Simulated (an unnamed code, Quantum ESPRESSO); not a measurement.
# Pb(110), 7 layers: vacuum level and surface dipole, part 3 of 7

Aim: the work function of each face of Pb(110), 7 layers, and how it moves with functional, pseudopotentials and boundary condition.

Quantum ESPRESSO 7.5; plane-wave DFT, PBE, GBRV ultrasoft pseudopotentials; geometry and cross-check by the unnamed code with PAW datasets.

So far. Step 3 (Self-consistent run): The run needed 11 iterations to bring the estimated error under 1e-07 Ry; the largest force on any atom, held or free, is 0.21 eV/Å. Step 4 (Potential by pp.x): The vacuum is flat to 0.4 meV/Å, so its level is well defined. Inside the slab the curve depends on the local part of the pseudopotentials; only the vacuum level has a meaning of its own.

### Step 5. Planar and running averages

average.x takes the planar mean and smooths it over a window of one repeat.

The input, avg.in:

```
1
pot.dat
1.0
606
3
3.3071894393
```

The run is started by

```bash
$ OMP_NUM_THREADS=1 average.x < avg.in > avg.out
```

Output:

```text
[banner, memory and clock lines left out]
Program AVERAGE v.7.5 starts

          URL

     Reading header from file  pot.dat
     Reading data from file  pot.dat
     Output written to file avg.dat

[...]
```

Numbers from this step:

- average.x's running mean inside the slab, on the run's own zero: -3.166 eV
- mean potential by an exact Fourier window inside the slab, on the run's own zero: -3.166 eV

Electrostatic potential energy of an electron; zero at the Fermi level; window 1.7501 Å. The potential energy by z:

```
z (Å)  planar mean (eV)  running mean (eV)
  0.0              3.71               3.71
  0.5              3.71               3.71
  1.0              3.71               3.71
  1.5              3.71               3.71
  2.0              3.71               3.71
  2.5              3.71               3.71
  3.0              3.71               3.71
  3.5              3.71               3.71
  4.0              3.71               3.71
  4.5              3.70               3.70
  5.0              3.69               3.68
  5.5              3.65               3.60
  6.0              3.53               3.36
  6.5              3.12               2.50
  7.0              1.68             0.0355
  7.5             -3.48              -3.40
  8.0             -8.69              -6.11
  8.5             -7.90              -7.69
  9.0             -6.81              -8.05
  9.5             -9.14              -7.25
 10.0             -6.90              -6.17
 10.5             -2.58              -5.67
 11.0             -5.75              -5.89
 11.5             -8.95              -6.37
 12.0             -6.16              -6.57
 12.5             -4.24              -6.63
 13.0             -8.29              -6.65
 13.5             -8.30              -6.65
 14.0             -4.21              -6.63
 14.5             -6.15              -6.57
 15.0             -8.98              -6.37
 15.5             -5.75              -5.89
 16.0             -2.62              -5.68
 16.5             -6.89              -6.17
 17.0             -9.12              -7.25
 17.5             -6.82              -8.05
 18.0             -7.90              -7.69
 18.5             -8.70              -6.11
 19.0             -3.49              -3.40
 19.5              1.70             0.0356
 20.0              3.12               2.49
 20.5              3.53               3.37
 21.0              3.65               3.60
 21.5              3.69               3.68
 22.0              3.70               3.70
 22.5              3.71               3.71
 23.0              3.71               3.71
 23.5              3.71               3.71
 24.0              3.71               3.71
 24.5              3.71               3.71
 25.0              3.71               3.71
 25.5              3.71               3.71
 26.0              3.71               3.71
```

Where the running mean is not flat inside, average.x's window, rounded to the grid, doesn't match the spacings there.

### Step 6. Density by pp.x

plot_num = 0 writes the valence density.

The input, rho.in:

```
&inputpp
  prefix = 'scf'
  outdir = './out'
  filplot = 'rho.dat'
  plot_num = 0
/
```

The run is started by

```bash
$ OMP_NUM_THREADS=1 mpirun -n 4 pp.x -in rho.in > rho.out
```

Output:

```text
[banner, memory and clock lines left out]
Program POST-PROC v.7.5 starts

          URL

     ./out/scf.save/

     IMPORTANT: XC functional enforced from input :
     Exchange-correlation= PBE
                           (   1   4   3   4   0   0   0)
     Any further DFT definition will be discarded
     Please, verify this is what you really want

     Check: negative core charge=   -0.000007

     negative rho (up, down):  1.188E-01 0.000E+00

     Calling punch_plot, plot_num =   0
     Writing data to file  rho.dat
     Message from routine chdens:
     namelist plot not found or invalid, exiting
```

This step gave:

| Property | Result |
| --- | --- |
| electrons by integration | 98.00 e |

The valence density, planar mean oscillates, so the rows of the table below give means over windows of 0.5 Å about each position, cut where the curve ends. Its maxima inside the range that stand out by 2 % of the span (Å: e/Å³): 8.36: 0.609, 9.42: 0.620, 11.66: 0.602, 13.43: 0.604, 14.84: 0.602, 17.08: 0.620, 18.14: 0.609. Its minima: 8.83: 0.368, 10.60: 0.216, 12.37: 0.259, 14.13: 0.259, 15.90: 0.216, 17.67: 0.368.

Mean over planes. Table of valence density, planar mean by z; means over each step:

z (Å), valence density, planar mean (e/Å³) and a bar:
```
      4.0      0.000 
      4.5      0.000 
      5.0      0.001 
      5.5      0.002 
      6.0      0.006 
      6.5      0.021 #
      7.0      0.077 ####
      7.5      0.312 ###############
      8.0      0.583 #############################
      8.5      0.530 ##########################
      9.0      0.437 ######################
      9.5      0.606 ##############################
     10.0      0.503 #########################
     10.5      0.244 ############
     11.0      0.425 #####################
     11.5      0.594 #############################
     12.0      0.440 ######################
     12.5      0.312 ###############
     13.0      0.563 ############################
     13.5      0.563 ############################
     14.0      0.312 ###############
     14.5      0.439 ######################
     15.0      0.594 #############################
     15.5      0.425 #####################
     16.0      0.244 ############
     16.5      0.503 #########################
     17.0      0.606 ##############################
     17.5      0.438 ######################
     18.0      0.530 ##########################
     18.5      0.583 #############################
     19.0      0.313 ###############
     19.5      0.078 ####
     20.0      0.021 #
     20.5      0.006 
     21.0      0.002 
     21.5      0.001 
     22.0      0.000 
     22.5      0.000
```

Valence density in the ca plane at fractional y = 0.000, with atoms of Pb within 0.2 Å of it. It is the smooth field of the valence electrons, not physical close to the nuclei.

Ten even steps from '0' (0.0 e/Å³) to '9' (4.8 e/Å³), each cell a mean:
```
38895100016997200002989510001798720000000000
13542000002553000001354100000255200000000000
00110000000110000000011000000011000000000000
00000000000000000000000000000000000000000000
00000000000000000000000000000000000000000000
00000000000000000000000000000000000000000000
00000000000000000000000000000000000000000000
00000000000000000000000000000000000000000000
00000000000000000000000000000000000000000000
00000000000000000000000000000000000000000000
02321000001231000000232100000123100000000000
26983000014995100002698300001599510000000000
39176100028538200003917610002843920000000000
```
Columns run along c (16.0 Å, from fractional 0.28 to 0.88 of the cell), rows up along a (5.0 Å). Atoms in or near the plane, at fractional coordinates: Pb at (0.31, 0.00), Pb at (0.43, 0.00), Pb at (0.57, 0.00), Pb at (0.69, 0.00).

The density integrates to 98.000 electrons, as the 98 of the input ask.

### Step 7. Projected density of states

projwfc.x splits the states by atom and orbital; the spilling says how much the atomic basis misses.

The input, pdos.in:

```
&projwfc
  prefix = 'scf'
  outdir = './out'
  filpdos = 'pdos'
  Emin = -4.779
  Emax = 7.221
  DeltaE = 0.1
  ngauss = 0
  degauss = 0.01
/
```

The run is started by

```bash
$ OMP_NUM_THREADS=1 mpirun -n 4 projwfc.x -in pdos.in > pdos.out
```

Output:

```text
[banner, memory and clock lines left out]
Program PROJWFC v.7.5 starts

          URL

     ./out/scf.save/

     IMPORTANT: XC functional enforced from input :
     Exchange-correlation= PBE
                           (   1   4   3   4   0   0   0)
     Any further DFT definition will be discarded
     Please, verify this is what you really want

     Check: negative core charge=   -0.000007

     negative rho (up, down):  1.188E-01 0.000E+00

     Gaussian broadening (read from input): ngauss,degauss=   0    0.010000

     Calling projwave ....
     one sub-group per band group will be used

     linear algebra parallelized on   4 procs

  Problem Sizes
  natomwfc =           63
  nx       =           32
  nbnd     =           59
  nkstot   =           20
  npwx     =         3348
  nkb      =          126

     Atomic states used for projection
     (read from pseudopotential files):

     state #   1: atom   1 (Pb ), wfc  1 (l=2 m= 1)
     state #   2: atom   1 (Pb ), wfc  1 (l=2 m= 2)
     state #   3: atom   1 (Pb ), wfc  1 (l=2 m= 3)
     state #   4: atom   1 (Pb ), wfc  1 (l=2 m= 4)
     state #   5: atom   1 (Pb ), wfc  1 (l=2 m= 5)
     state #   6: atom   1 (Pb ), wfc  2 (l=0 m= 1)
     state #   7: atom   1 (Pb ), wfc  3 (l=1 m= 1)
     state #   8: atom   1 (Pb ), wfc  3 (l=1 m= 2)
     state #   9: atom   1 (Pb ), wfc  3 (l=1 m= 3)
     state #  10: atom   2 (Pb ), wfc  1 (l=2 m= 1)
     state #  11: atom   2 (Pb ), wfc  1 (l=2 m= 2)
     state #  12: atom   2 (Pb ), wfc  1 (l=2 m= 3)
     state #  13: atom   2 (Pb ), wfc  1 (l=2 m= 4)
     state #  14: atom   2 (Pb ), wfc  1 (l=2 m= 5)
     state #  15: atom   2 (Pb ), wfc  2 (l=0 m= 1)
     state #  16: atom   2 (Pb ), wfc  3 (l=1 m= 1)
     state #  17: atom   2 (Pb ), wfc  3 (l=1 m= 2)
     state #  18: atom   2 (Pb ), wfc  3 (l=1 m= 3)
     state #  19: atom   3 (Pb ), wfc  1 (l=2 m= 1)
     state #  20: atom   3 (Pb ), wfc  1 (l=2 m= 2)
     state #  21: atom   3 (Pb ), wfc  1 (l=2 m= 3)
     state #  22: atom   3 (Pb ), wfc  1 (l=2 m= 4)
     state #  23: atom   3 (Pb ), wfc  1 (l=2 m= 5)
     state #  24: atom   3 (Pb ), wfc  2 (l=0 m= 1)
     state #  25: atom   3 (Pb ), wfc  3 (l=1 m= 1)
     state #  26: atom   3 (Pb ), wfc  3 (l=1 m= 2)
     state #  27: atom   3 (Pb ), wfc  3 (l=1 m= 3)
     state #  28: atom   4 (Pb ), wfc  1 (l=2 m= 1)
     state #  29: atom   4 (Pb ), wfc  1 (l=2 m= 2)
     state #  30: atom   4 (Pb ), wfc  1 (l=2 m= 3)
     state #  31: atom   4 (Pb ), wfc  1 (l=2 m= 4)
     state #  32: atom   4 (Pb ), wfc  1 (l=2 m= 5)
     state #  33: atom   4 (Pb ), wfc  2 (l=0 m= 1)
     state #  34: atom   4 (Pb ), wfc  3 (l=1 m= 1)
     state #  35: atom   4 (Pb ), wfc  3 (l=1 m= 2)
     state #  36: atom   4 (Pb ), wfc  3 (l=1 m= 3)
     state #  37: atom   5 (Pb ), wfc  1 (l=2 m= 1)
     state #  38: atom   5 (Pb ), wfc  1 (l=2 m= 2)
     state #  39: atom   5 (Pb ), wfc  1 (l=2 m= 3)
     state #  40: atom   5 (Pb ), wfc  1 (l=2 m= 4)
     state #  41: atom   5 (Pb ), wfc  1 (l=2 m= 5)
     state #  42: atom   5 (Pb ), wfc  2 (l=0 m= 1)
     state #  43: atom   5 (Pb ), wfc  3 (l=1 m= 1)
     state #  44: atom   5 (Pb ), wfc  3 (l=1 m= 2)
     state #  45: atom   5 (Pb ), wfc  3 (l=1 m= 3)
     state #  46: atom   6 (Pb ), wfc  1 (l=2 m= 1)
     state #  47: atom   6 (Pb ), wfc  1 (l=2 m= 2)
     state #  48: atom   6 (Pb ), wfc  1 (l=2 m= 3)
     state #  49: atom   6 (Pb ), wfc  1 (l=2 m= 4)
     state #  50: atom   6 (Pb ), wfc  1 (l=2 m= 5)
     state #  51: atom   6 (Pb ), wfc  2 (l=0 m= 1)
     state #  52: atom   6 (Pb ), wfc  3 (l=1 m= 1)
     state #  53: atom   6 (Pb ), wfc  3 (l=1 m= 2)
     state #  54: atom   6 (Pb ), wfc  3 (l=1 m= 3)
     state #  55: atom   7 (Pb ), wfc  1 (l=2 m= 1)
     state #  56: atom   7 (Pb ), wfc  1 (l=2 m= 2)
     state #  57: atom   7 (Pb ), wfc  1 (l=2 m= 3)
     state #  58: atom   7 (Pb ), wfc  1 (l=2 m= 4)
     state #  59: atom   7 (Pb ), wfc  1 (l=2 m= 5)
     state #  60: atom   7 (Pb ), wfc  2 (l=0 m= 1)
     state #  61: atom   7 (Pb ), wfc  3 (l=1 m= 1)
     state #  62: atom   7 (Pb ), wfc  3 (l=1 m= 2)
     state #  63: atom   7 (Pb ), wfc  3 (l=1 m= 3)

[... projections of each state ...]
Lowdin Charges:

     Atom #   1: total charge =  13.9622, s =  1.8326,
     Atom #   1: total charge =  13.9622, p =  2.1368, pz=  0.6877, px=  0.7137, py=  0.7355,
     Atom #   1: total charge =  13.9622, d =  9.9928, dz2=  1.9984, dxz=  1.9990, dyz=  1.9990, dx2-y2=  1.9984, dxy=  1.9979,
     Atom #   2: total charge =  13.9926, s =  1.8095,
     Atom #   2: total charge =  13.9926, p =  2.1917, pz=  0.7324, px=  0.7447, py=  0.7147,
     Atom #   2: total charge =  13.9926, d =  9.9913, dz2=  1.9991, dxz=  1.9978, dyz=  1.9984, dx2-y2=  1.9983, dxy=  1.9977,
     Atom #   3: total charge =  13.9758, s =  1.8207,
     Atom #   3: total charge =  13.9758, p =  2.1639, pz=  0.7295, px=  0.7084, py=  0.7260,
     Atom #   3: total charge =  13.9758, d =  9.9912, dz2=  1.9979, dxz=  1.9982, dyz=  1.9986, dx2-y2=  1.9984, dxy=  1.9982,
     Atom #   4: total charge =  13.9833, s =  1.8339,
     Atom #   4: total charge =  13.9833, p =  2.1580, pz=  0.7205, px=  0.7224, py=  0.7151,
     Atom #   4: total charge =  13.9833, d =  9.9914, dz2=  1.9985, dxz=  1.9979, dyz=  1.9985, dx2-y2=  1.9984, dxy=  1.9980,
     Atom #   5: total charge =  13.9758, s =  1.8207,
     Atom #   5: total charge =  13.9758, p =  2.1639, pz=  0.7295, px=  0.7084, py=  0.7260,
     Atom #   5: total charge =  13.9758, d =  9.9912, dz2=  1.9979, dxz=  1.9982, dyz=  1.9986, dx2-y2=  1.9984, dxy=  1.9982,
     Atom #   6: total charge =  13.9926, s =  1.8095,
     Atom #   6: total charge =  13.9926, p =  2.1917, pz=  0.7324, px=  0.7447, py=  0.7147,
     Atom #   6: total charge =  13.9926, d =  9.9913, dz2=  1.9991, dxz=  1.9978, dyz=  1.9984, dx2-y2=  1.9983, dxy=  1.9977,
     Atom #   7: total charge =  13.9622, s =  1.8326,
     Atom #   7: total charge =  13.9622, p =  2.1368, pz=  0.6877, px=  0.7137, py=  0.7355,
     Atom #   7: total charge =  13.9622, d =  9.9928, dz2=  1.9984, dxz=  1.9990, dyz=  1.9990, dx2-y2=  1.9984, dxy=  1.9979,
     Spilling Parameter:   0.0016
```

This step gave:

| Item | Value |
| --- | --- |
| spilling of the projection | 0.0016 |

Projected DOS an atom over height of the atomic layer and energy from the Fermi level. Columns are the atomic layers from the bottom up.

Ten even steps from '_' (0.00 states/eV) to '@' (0.93 states/eV), each cell a mean:
```
%%++##++##++%%
**++******++**
%%==++++++==%%
@@++++--++++@@
##++++++++++##
**==========**
++++======++++
@@@@%%%%%%@@@@
**##%%@@%%##**
==++******++==
::--======--::
....::::::....
______________
______________
______________
______________
______________
______________
::::::..::::::
####******####
##%%**%%**%%##
**************
```
Columns: height of the atomic layer (Å) from 8.11 to 18.4 (not evenly spaced); rows upwards: energy from the Fermi level (eV) from -8.00 to 1.40.

The atomic orbitals miss 0.2 % of the occupied states; for empty states the projections can miss much more.

[end of part 3 of 7]

[Logs are printed without paths, hosts, clocks, repeated set-up lines and the standing remarks that a program may print on its own settings, such as how far it seeks lower states.]

[Hosts, paths, dates, database ids (printed as entryN), source tags and the programs' standing remarks are cut or masked in the printed files.]

[Maps of the electrostatic potential energy from the unnamed code leave out the sawtooth potential of an applied field or a dipole correction, so their vacuum need not be flat; planar profiles and work functions include it.]
